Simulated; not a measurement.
Records of electronic-structure calculations.

```
Simulated STM of Au(111)-c(4x2)-Na surface alloy
1.0
     5.76999    0.00000    0.00000
     0.00000    4.99696    0.00000
     0.00000    0.00000   24.84677
Au Na
15 1
Direct
  0.00000 0.00000 0.34210
  0.25000 0.50000 0.34210
  0.50000 0.00000 0.34210
  0.75000 0.50000 0.34210
  0.00000 0.66667 0.43690
  0.25000 0.16667 0.43690
  0.50000 0.66667 0.43690
  0.75000 0.16667 0.43690
  0.99686 0.33575 0.53594
  0.25000 0.83107 0.53404
  0.50314 0.33575 0.53594
  0.75000 0.83209 0.53778
  0.00075 0.00517 0.63314
  0.25000 0.50579 0.63382
  0.49925 0.00517 0.63314
  0.75000 0.50480 0.67355
# method: plane-wave DFT, PBE, built-in PAW; Tersoff-Hamann images (and 1 further level or step)
# program: unnamed code
# settings of one run: cutoff 420 eV, 10×12×1 k-mesh, Fermi-Dirac occupations, smearing width 0.05 eV, surface Au(111)-c(4x2)-Na surface alloy, biases (-0.05, -0.4, -1.2, 0.05, 0.4, 1.2) V, heights (3, 4.5) Å, PAW set soft 2
# cost: 4 runs, 7.1 min in all on 4 threads of Arm Neoverse V2, shared host (the runs of this entry)
# notes: The program’s warnings: xc potential rough in thin density. Windows of 0.1 eV or less hold few states of the mesh, so their images are sensitive to sampling. The in-plane cell was held at the value typed in, not relaxed. Spin-orbit coupling is left out, which matters for the bands of elements this heavy.
# work function: 3.66 eV
# filled states, sample bias -0.05 V, setpoint the mean density at 3 Å: corrugation 1.3 Å, highest 1.5 Å off the nearest upper atom (Au)
# filled states, sample bias -0.05 V, setpoint the mean density at 4.5 Å: corrugation 1.4 Å, highest 1.5 Å off the nearest upper atom (Au)
# filled states, sample bias -0.4 V, setpoint the mean density at 3 Å: corrugation 0.17 Å, highest 1.4 Å off the nearest upper atom (Au)
# filled states, sample bias -0.4 V, setpoint the mean density at 4.5 Å: corrugation 0.085 Å, highest 1.4 Å off the nearest upper atom (Au)
# filled states, sample bias -1.2 V, setpoint the mean density at 3 Å: corrugation 0.13 Å, highest 1.4 Å off the nearest upper atom (Au)
# filled states, sample bias -1.2 V, setpoint the mean density at 4.5 Å: corrugation 0.070 Å, highest 1.4 Å off the nearest upper atom (Au)
# empty states, sample bias +0.05 V, setpoint the mean density at 3 Å: corrugation 0.19 Å, highest 1.6 Å off the nearest upper atom (Na)
# empty states, sample bias +0.05 V, setpoint the mean density at 4.5 Å: corrugation 0.097 Å, highest 1.6 Å off the nearest upper atom (Na)
# empty states, sample bias +0.4 V, setpoint the mean density at 3 Å: corrugation 0.17 Å, highest 1.4 Å off the nearest upper atom (Au)
# empty states, sample bias +0.4 V, setpoint the mean density at 4.5 Å: corrugation 0.091 Å, highest 1.4 Å off the nearest upper atom (Au)
# empty states, sample bias +1.2 V, setpoint the mean density at 3 Å: corrugation 0.23 Å, highest 1.5 Å off the nearest upper atom (Au)
# empty states, sample bias +1.2 V, setpoint the mean density at 4.5 Å: corrugation 0.12 Å, highest over Na
```

[Logs are printed without paths, hosts, clocks, repeated set-up lines and the standing remarks that a program may print on its own settings, such as how far it seeks lower states.]

[Hosts, paths, dates, database ids (printed as entryN), source tags and the programs' standing remarks are cut or masked in the printed files.]
